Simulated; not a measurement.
# Electron–phonon scattering in Mg(0001) film of 1 layer

Aim: how strongly do electrons couple to phonons in Mg(0001) film of 1 layer, and what resistivity does that give?

Main program and level: unnamed code; DFT PBEsol, scalar-relativistic, plane waves, PAW.

Report form: the programs' logs are mostly left out.

## (1) The starting structure

The cell holds 1 atom: 1 Mg. Cell: a = 3.204 Å, b = 3.204 Å, c = 11.000 Å, α = 90.0°, β = 90.0°, γ = 120.0°. It derives from Mg. Vacuum lies along c.

## (2) A first look on a coarse mesh

One cheap point first: pressure, gap and cost.

input.yaml

```yaml
crystal:
  lattice:
    - [3.2041, 0.0, 0.0]
    - [-1.60205, 2.77483, 0.0]
    - [0.0, 0.0, 11.0]
  atoms:
    - { symbol: Mg, position: [0.33333333, 0.66666667, 0.5] }
  periodic: [true, true, false]
kpoints:
  mp_grid: { grid: [6, 6, 1] }
hamiltonian:
  xc: pbesol
scf:
  occupations: { method: gaussian, width: 0.1 }
output:
  forces: true
  stress: true
  eigenvalues: true
```

On the command line:

```sh
$ dft run input.yaml --threads 4 --pin off --max-ram 16384MiB --backend cpu --events-out ev --progress --plain --runs-dir out
```

Wall time 1.1 s (4 threads of Arm Neoverse V1, shared host); peak memory 0.35 GiB.

Numbers from this step:

```yaml
metallic_on_mesh: yes
gap_on_the_k_mesh: 0 eV
```

## (3) Relaxation

The structure is brought to rest under this functional.

input.yaml, the sections that differ from step 2:

```yaml
kpoints:
  mp_grid: { grid: [12, 12, 1] }
relax:
  adjacent_minimum: "off"
  f_tol: 0.005
  max_steps: 80
  cell: { stress_2d_tol: 0.02 }
# crystal, hamiltonian, scf, output: as in step 2
```

Wall time 4.5 s (4 threads); peak memory 0.41 GiB.

Step by step:

| step | energy less that of the first step (eV) | largest force component (eV/Å) | volume (Å³) |
| --- | --- | --- | --- |
| 1 | 0.0000 | 0.0000 | 211.60 |
| 2 | -0.0218 | 0.0000 | 205.35 |
| 3 | -0.0492 | 0.0000 | 185.52 |
| 4 | -0.0503 | 0.0000 | 189.27 |
| 5 | -0.0503 | 0.0000 | 188.64 |
| 6* | -0.0503 | 0.0000 | 188.64 |

Relaxation steps marked * repeat the geometry before them on a plane-wave basis chosen anew for their cell, so energy and pressure can jump there.

```
cell as run  before  after  change
      a (Å)   3.204  3.025  -5.6 %
      b (Å)   3.204  3.025  -5.6 %
```

Final coordinates:

```
Mg
1.0
     3.02524    0.00000    0.00000
    -1.51262    2.61993    0.00000
     0.00000    0.00000   23.80000
Mg
1
Direct
  0.33333 0.66667 0.23109
```

The cell shrank by 5.6 % in its periodic edges.

## (4) Relaxing tightly for phonons

No force is left; the cell is relaxed once more with another smearing and tight thresholds.

input.yaml, the sections that differ from step 3:

```yaml
crystal:
  lattice:
    - [3.0252355895, 0.0, 0.0]
    - [-1.5126177948, 2.6199308729, 0.0]
    - [0.0, 0.0, 23.8]
  atoms:
    - { symbol: Mg, position: [0.33333333, 0.66666667, 0.231092437] }
  periodic: [true, true, false]
scf:
  occupations: { method: methfessel_paxton, width: 0.2 }
relax:
  adjacent_minimum: "off"
  f_tol: 0.001
  max_steps: 60
  cell: { stress_2d_tol: 0.002 }
# kpoints, hamiltonian, output: as in step 3
```

Wall time 3.6 s (4 threads); peak memory 0.4 GiB; 11 s of CPU time.

Little changed from the start: no atom moved by 0.005 Å and no cell edge by 0.1 %.

## (5) Phonons: q 2×2×1, k 6×6×1

Before any scattering is computed, the phonons show whether the structure is a minimum.

input.yaml

```yaml
crystal:
  lattice:
    - [3.0264551174, 0.0, 0.0]
    - [-1.5132275587, 2.6209870151, 0.0]
    - [0.0, 0.0, 23.8]
  atoms:
    - { symbol: Mg, position: [0.33333333, 0.66666667, 0.231092437] }
  periodic: [true, true, false]
kpoints:
  mp_grid: { grid: [6, 6, 1] }
hamiltonian:
  xc: pbesol
scf:
  occupations: { method: methfessel_paxton, width: 0.2 }
output:
  eigenvalues: true
phonons:
  method: dfpt
  qmesh: [2, 2, 1]
  temperatures: { t_max: 1000, t_step: 50 }
  qpath:
    path:
      - [0.0, 0.0, 0.0]
      - [0.5, 0.0, 0.0]
      - [0.33333333, 0.33333333, 0.0]
      - [0.0, 0.0, 0.0]
    npoints: 10
```

Wall time 4 s (4 threads); peak memory 0.6 GiB; 14 s of CPU time.

This step gave:

| Item | Value |
| --- | --- |
| zero point energy | 0.02786 eV/cell |
| share of imaginary modes in the plain interpolation between solved wavevectors | 0 |
| highest frequency, solved or plainly interpolated | 281.6 cm⁻¹ |

Solved on the 2×2×1 mesh alone; all other wavevectors are interpolated. Phonon branches along the path, in cm⁻¹:

```
  point  branch 1  branch 2  branch 3
      Γ         0         0         0
halfway        50       127       199
      M        71       180       282
halfway        73       207       274
      K        76       250       250
halfway        56       152       216
      Γ         0         0         0
```

Lowest modes at the softest wavevector of the mesh. Modes at q = (0.500, 0.000, 0.000):

```csv
mode,frequency (cm⁻¹)
1,71.1
2,179.5
3,281.6
```

Displacements in mode 1 (71.1 cm⁻¹), the largest set to 1, in the home cell:
```
Mg1 0.00 0.00 1.00
```

Displacements in mode 3 (281.6 cm⁻¹), the largest set to 1, in the home cell:
```
Mg1 1.00 0.58 0.00
```

Among the solved wavevectors the lowest mode, translations apart, is 71.1 cm⁻¹, so these are real on this k mesh.

## (6) Resistivity: q 3×3×1, k 9×9×1, scattering 12×12×1

Phonons, couplings and the Boltzmann equation in one run.

input.yaml, the sections that differ from step 5:

```yaml
kpoints:
  mp_grid: { grid: [9, 9, 1] }
phonons:
  method: dfpt
  qmesh: [3, 3, 1]
  temperatures: { t_max: 1000, t_step: 50 }
  qpath:
    path:
      - [0.0, 0.0, 0.0]
      - [0.5, 0.0, 0.0]
      - [0.33333333, 0.33333333, 0.0]
      - [0.0, 0.0, 0.0]
    npoints: 10
  electrical_resistivity:
    mesh: [12, 12, 1]
    temperatures: [20.0, 50.0, 77.0, 100.0, 150.0, 200.0, 300.0, 400.0, 600.0, 800.0]
# crystal, hamiltonian, scf, output: as in step 5
```

Run time: 24 s. Hardware: 4 threads; peak memory 1.5 GiB.

Numbers from this step:

```
zero point energy                                 : 0.02705 eV/cell
highest frequency, solved or plainly interpolated : 285 cm⁻¹
cell height                                       : 23.8 Å
sheet resistance 300K                             : 231.8 Ω/square, mean in the plane
resistivity at 300 K                              : 55.18 μΩ cm, mean of the axes, of the whole cell with its vacuum
coupling constant λ                               : 0.5988
density of states at the Fermi level              : 0.3498 states/eV a spin and cell
log mean phonon energy ħω_log                     : 7.836 meV
transport coupling constant λ_tr                  : 0.4207, 0.4207, 0 (xx, yy, zz)
Drude plasma energy                               : 2.581, 2.581, 0 eV (xx, yy, zz), of the whole cell with its vacuum
second-moment phonon energy ħω₂                   : 11.64 meV, from the broadened α²F curve
coupling λ by branch                              : 0.503, 0.0232, 0.073 (branches by rank of frequency)
```

The Eliashberg function α²F has structure finer than the step of the table below, so its rows give means over 2 meV, whole bins alone (the curve runs from 0.138 to 35.2 meV). Peaks (meV: height): α²F 7.0: 0.654, 31.1: 0.197; α²F tr 7.6: 0.458, 22.8: 0.102, 31.1: 0.271.

The Eliashberg function α²F by phonon energy; means over each step:

```csv
phonon energy (meV),α²F,α²F tr
2,0.00178,5.5e-4
4,0.0660,0.0289
6,0.394,0.215
8,0.346,0.297
10,0.0239,0.0259
12,0.0102,0.00472
14,0.0120,0.00730
16,0.0138,0.0108
18,0.0172,0.0151
20,0.0249,0.0277
22,0.0571,0.0761
24,0.0741,0.0711
26,0.0674,0.0495
28,0.0690,0.0531
30,0.0978,0.106
32,0.0950,0.136
34,0.0180,0.0301
```

Of the whole cell with its vacuum, so only the sheet resistance is a property of the layer; the means are those of the plane. Resistivity, by row:

```csv
T (K),ρ_xx (μΩ cm),ρ_yy,ρ_zz,"ρ by Ziman's lowest order, mean","ρ by relaxation times, mean",within 2 % of the coarser mesh
20,0.6419,0.6419,-,1.259,1.59,no
50,5.429,5.429,-,8.385,13.85,no
77,10.59,10.59,-,15.45,25.54,no
100,15.31,15.31,-,21.64,35.57,no
150,25.77,25.77,-,35.11,57.24,no
200,35.95,35.95,-,48.33,78.6,no
300,55.18,55.18,-,73.76,120.4,no
400,74.21,74.21,-,99.14,162.1,no
600,110.8,110.8,-,148,243.6,no
800,147.3,147.3,-,196.2,323.5,no
```

The self-energy step met imaginary modes, so this run fell back to plain Fourier phonons and is not comparable with runs that kept it. By its own test the run is not converged in the mesh. λ = 0.599 and 232 Ω per square at 300 K. The run's own test puts 20 % between its two finest meshes on the component of the resistivity at 300 K that moves most, so it is not converged. By the run's own test λ moves by 78 % between its two finest scattering meshes.

## (7) Electron–phonon run: q 3×3×1, k 12×12×1, scattering 18×18×1

The next rung changes the k mesh of the density and its response; the scattering mesh, which samples the Fermi surface.

input.yaml, as its differences from that of step 6:

```diff
@@ -9,3 +9,3 @@
 kpoints:
-  mp_grid: { grid: [9, 9, 1] }
+  mp_grid: { grid: [12, 12, 1] }
 hamiltonian:
@@ -28,3 +28,3 @@
   electrical_resistivity:
-    mesh: [12, 12, 1]
+    mesh: [18, 18, 1]
     temperatures: [20.0, 50.0, 77.0, 100.0, 150.0, 200.0, 300.0, 400.0, 600.0, 800.0]
```

It took 29 s on 4 threads; peak memory 1.5 GiB; 1.8 min of CPU time.

Numbers from this step:

| Quantity | Value |
| --- | --- |
| zero point energy | 0.02712 eV/cell |
| highest frequency, solved or plainly interpolated | 281 cm⁻¹ |
| sheet resistance 300K | 247.8 Ω/square, mean in the plane |
| resistivity at 300 K | 58.98 μΩ cm, mean of the axes, of the whole cell with its vacuum |
| coupling constant λ | 0.6347 |
| density of states at the Fermi level | 0.356 states/eV a spin and cell |
| log mean phonon energy ħω_log | 8.103 meV |
| transport coupling constant λ_tr | 0.47, 0.47, 0 (xx, yy, zz) |
| Drude plasma energy | 2.621, 2.621, 0 eV (xx, yy, zz), of the whole cell with its vacuum |
| second-moment phonon energy ħω₂ | 11.18 meV, from the broadened α²F curve |
| coupling λ by branch | 0.539, 0.0252, 0.0704 (branches by rank of frequency) |

Solved on the 3×3×1 mesh alone; all other wavevectors are interpolated. Phonon branches along the path, in cm⁻¹:

```csv
point,branch 1,branch 2,branch 3
Γ,0,0,0
halfway,50,132,204
M,60,174,281
halfway,54,196,268
K,48,237,237
halfway,53,154,219
Γ,0,0,0
```

The Eliashberg function α²F has structure finer than the step of the table below, so its rows give means over 2 meV, whole bins alone (the curve runs from 0.136 to 34.7 meV). Peaks (meV: height): α²F 6.9: 2.52; α²F tr 6.9: 1.58.

Eliashberg function α²F against phonon energy; means over each step:

```csv
phonon energy (meV),α²F,α²F tr
2,2.8e-4,1.8e-4
4,0.00195,0.00116
6,0.599,0.425
8,0.336,0.220
10,0.00706,0.00300
12,0.00859,0.00387
14,0.0108,0.00646
16,0.0141,0.0116
18,0.0221,0.0225
20,0.0291,0.0330
22,0.0513,0.0686
24,0.0692,0.0716
26,0.0836,0.0788
28,0.0789,0.0772
30,0.0590,0.0698
32,0.0751,0.104
```

Of the whole cell with its vacuum, so only the sheet resistance is a property of the layer; the means are those of the plane. Resistivity, by row:

```csv
T (K),ρ_xx (μΩ cm),ρ_yy,ρ_zz,"ρ by Ziman's lowest order, mean","ρ by relaxation times, mean",within 2 % of the coarser mesh
20,0.8929,0.8929,-,1.387,1.6,no
50,6.791,6.791,-,9.339,14.88,no
77,12.56,12.56,-,16.93,27.24,no
100,17.62,17.62,-,23.47,37.67,no
150,28.49,28.49,-,37.53,59.92,no
200,38.97,38.97,-,51.23,81.56,no
300,58.98,58.98,-,77.68,123.3,no
400,78.14,78.14,-,103.3,163.8,no
600,115.5,115.5,-,153.8,242.7,no
800,152.7,152.7,-,204.8,319.9,no
```

The cell's resistivity over its height. The sheet resistance, along x by temperature:

| temperature (K) | sheet resistance, along x (Ω/square) |
| --- | --- |
| 20 | 3.75 |
| 50 | 28.5 |
| 77 | 52.8 |
| 100 | 74.0 |
| 150 | 120 |
| 200 | 164 |
| 300 | 248 |
| 400 | 328 |
| 600 | 485 |
| 800 | 642 |

Some points of the scattering mesh along the symmetry lines, up to three branches each (those of largest λ), at most 39 rows; the frequencies are those of the scattering step, which can differ from the solved and plainly interpolated ones; single rows converge slowly. Mode couplings:

| q1 | q2 | q3 | branch | ħω (meV) | λ_q | half width (meV) |
| --- | --- | --- | --- | --- | --- | --- |
| 0.1667 | 0 | 0 | 1 | 4.73 | 1.27e-8 | 3.18e-10 |
| 0.1667 | 0 | 0 | 2 | 11.91 | 0.00996 | 0.00158 |
| 0.1667 | 0 | 0 | 3 | 18.15 | 0.151 | 0.0555 |
| 0.3333 | 0 | 0 | 1 | 7.05 | 0.405 | 0.0225 |
| 0.3333 | 0 | 0 | 2 | 19.33 | 3.33e-5 | 1.39e-5 |
| 0.3333 | 0 | 0 | 3 | 30.6 | 0.0374 | 0.0391 |
| 0.5 | 0 | 0 | 1 | 7.39 | 0.361 | 0.022 |
| 0.5 | 0 | 0 | 2 | 21.52 | 1.12e-8 | 5.83e-9 |
| 0.5 | 0 | 0 | 3 | 34.84 | 2.33e-11 | 3.17e-11 |
| 0.4444 | 0.1111 | 0 | 1 | 7.05 | 0.302 | 0.0168 |
| 0.4444 | 0.1111 | 0 | 2 | 22.87 | 0.104 | 0.0607 |
| 0.4444 | 0.1111 | 0 | 3 | 34.1 | 3.27e-4 | 4.25e-4 |
| 0.3889 | 0.2222 | 0 | 1 | 6.32 | 0.32 | 0.0143 |
| 0.3889 | 0.2222 | 0 | 2 | 26.06 | 0.0548 | 0.0416 |
| 0.3889 | 0.2222 | 0 | 3 | 32.12 | 0.0385 | 0.0444 |
| 0.3333 | 0.3333 | 0 | 1 | 5.94 | 0.267 | 0.0105 |
| 0.3333 | 0.3333 | 0 | 2 | 29.41 | 0.0498 | 0.0482 |
| 0.3333 | 0.3333 | 0 | 3 | 29.41 | 0.0498 | 0.0482 |
| 0.2778 | 0.2778 | 0 | 1 | 6.28 | 0.396 | 0.0175 |
| 0.2778 | 0.2778 | 0 | 2 | 26.42 | 0.0717 | 0.056 |
| 0.2778 | 0.2778 | 0 | 3 | 31.39 | 0.0347 | 0.0382 |
| 0.2222 | 0.2222 | 0 | 1 | 6.75 | 1.47 | 0.0748 |
| 0.2222 | 0.2222 | 0 | 2 | 23.11 | 0.0011 | 6.58e-4 |
| 0.2222 | 0.2222 | 0 | 3 | 30.85 | 0.0377 | 0.0401 |
| 0.1667 | 0.1667 | 0 | 1 | 6.55 | 0.192 | 0.00918 |
| 0.1667 | 0.1667 | 0 | 2 | 19.04 | 0.0237 | 0.0096 |
| 0.1667 | 0.1667 | 0 | 3 | 27.16 | 0.186 | 0.154 |
| 0.1111 | 0.1111 | 0 | 1 | 5.25 | 6.12e-6 | 1.89e-7 |
| 0.1111 | 0.1111 | 0 | 2 | 13.78 | 0.00386 | 8.20e-4 |
| 0.1111 | 0.1111 | 0 | 3 | 20.3 | 0.2 | 0.0921 |
| 0.0556 | 0.0556 | 0 | 1 | 2.93 | 2.96e-8 | 2.85e-10 |
| 0.0556 | 0.0556 | 0 | 2 | 7.28 | 0.00461 | 2.73e-4 |
| 0.0556 | 0.0556 | 0 | 3 | 10.87 | 0.138 | 0.0183 |

Largest shares of lambda; single rows converge slowly. Strongest modes:

| q1 | q2 | q3 | star | branch | ħω (meV) | λ_q | half width (meV) |
| --- | --- | --- | --- | --- | --- | --- | --- |
| 0.1667 | 0.2222 | 0 | 12 | 1 | 6.793 | 2.372 | 0.1224 |
| 0.1111 | 0.2778 | 0 | 12 | 1 | 6.938 | 2.284 | 0.123 |
| 0.05556 | 0.3333 | 0 | 12 | 1 | 7.142 | 1.469 | 0.08381 |
| 0.1667 | 0.2778 | 0 | 12 | 1 | 6.84 | 1.338 | 0.06999 |
| 0.2222 | 0.2778 | 0 | 12 | 1 | 6.584 | 0.8393 | 0.04069 |
| 0.2222 | 0.2222 | 0 | 6 | 1 | 6.753 | 1.466 | 0.07479 |
| 0 | 0.3889 | 0 | 6 | 1 | 7.282 | 1.274 | 0.07557 |
| 0.1111 | 0.3333 | 0 | 12 | 1 | 7.049 | 0.6065 | 0.03371 |

300 K. Table of cumulative share of the conductivity, along x by mean free path:

```
mean free path (nm)  cumulative share of the conductivity, along x
               2.51                                        0.00310
               2.82                                         0.0124
               3.16                                         0.0124
               3.55                                         0.0124
               3.98                                         0.0125
               4.47                                         0.0125
               5.01                                         0.0130
               5.62                                         0.0201
               6.31                                         0.0228
               7.08                                         0.0432
               7.94                                          0.147
               8.91                                          0.200
                 10                                          0.390
               11.2                                          0.698
               12.6                                          0.945
               14.1                                          0.988
```

Resistivity by mesh:

```csv
mesh,T (K),mean rho (μΩ cm)
18x18x1,20,0.8929
18x18x1,300,58.98
18x18x1,800,152.7
9x9x1,20,1.263
9x9x1,300,91.42
9x9x1,800,215
```

The modes, Mg has structure finer than the step of the table below, so its rows give means over 10 cm⁻¹, whole bins alone (the curve runs from -10 to 299 cm⁻¹). Peaks (cm⁻¹: height): 56.0: 0.0832, 153.1: 0.0167, 174.4: 0.0219, 256.0: 0.0252.

Phonopy on the run's constants, 21x21x1 mesh, Gaussian sigma 2.2 cm⁻¹. Modes, Mg against wavenumber; means over each step:

```csv
wavenumber (cm⁻¹),"modes, Mg (1/cm⁻¹/cell)"
0,6.5e-4
10,0.00124
20,0.00255
30,0.00560
40,0.00914
50,0.0474
60,0.0391
70,0.00180
80,0.00359
90,0.00192
100,0.00394
110,0.00360
120,0.00609
130,0.00362
140,0.00754
150,0.0107
160,0.00833
170,0.0177
180,0.0174
190,0.0103
200,0.0119
210,0.00799
220,0.00763
230,0.00582
240,0.00800
250,0.0168
260,0.0184
270,0.0135
280,0.00749
290,5.4e-5
```

Harmonic. Thermo, by row:

```
T (K)  F_vib (meV/atom)  S (J/mol-atom/K)  C_V (J/mol-atom/K)
    0             27.12                 0                   0
   50             25.71             7.311               9.917
  100             19.45              16.6               17.03
  150              8.79             24.26               20.55
  200             -5.44             30.43               22.23
  250            -22.56             35.49               23.11
  300            -42.09             39.76               23.63
  350            -63.66             43.42               23.95
  400            -87.01             46.64               24.17
  450            -111.9             49.49               24.32
  500            -138.3             52.06               24.43
  550            -165.8             54.39               24.51
  600            -194.6             56.53               24.57
  650            -224.4              58.5               24.62
  700            -255.2             60.32               24.66
  750            -286.9             62.02               24.69
  800            -319.5             63.62               24.71
  850            -352.8             65.12               24.73
  900            -386.9             66.53               24.75
  950            -421.8             67.87               24.77
 1000            -457.3             69.14               24.78
```

The self-energy step met imaginary modes, so this run fell back to plain Fourier phonons and is not comparable with runs that kept it. Some states were left unconverged by the eigensolver. By its own test the run is not converged in the mesh. λ = 0.635 and 248 Ω per square at 300 K, against 0.599 and 232 in the run with q 3×3×1, k 9×9×1, scattering 12×12×1 (+6.0 % and +6.9 %). The run's own test puts 55 % between its two finest meshes on the component of the resistivity at 300 K that moves most, more than that change.

[end of part 1 of 2]

[Logs are printed without paths, hosts, clocks, repeated set-up lines and the standing remarks that a program may print on its own settings, such as how far it seeks lower states.]

[Hosts, paths, dates, database ids (printed as entryN), source tags and the programs' standing remarks are cut or masked in the printed files.]
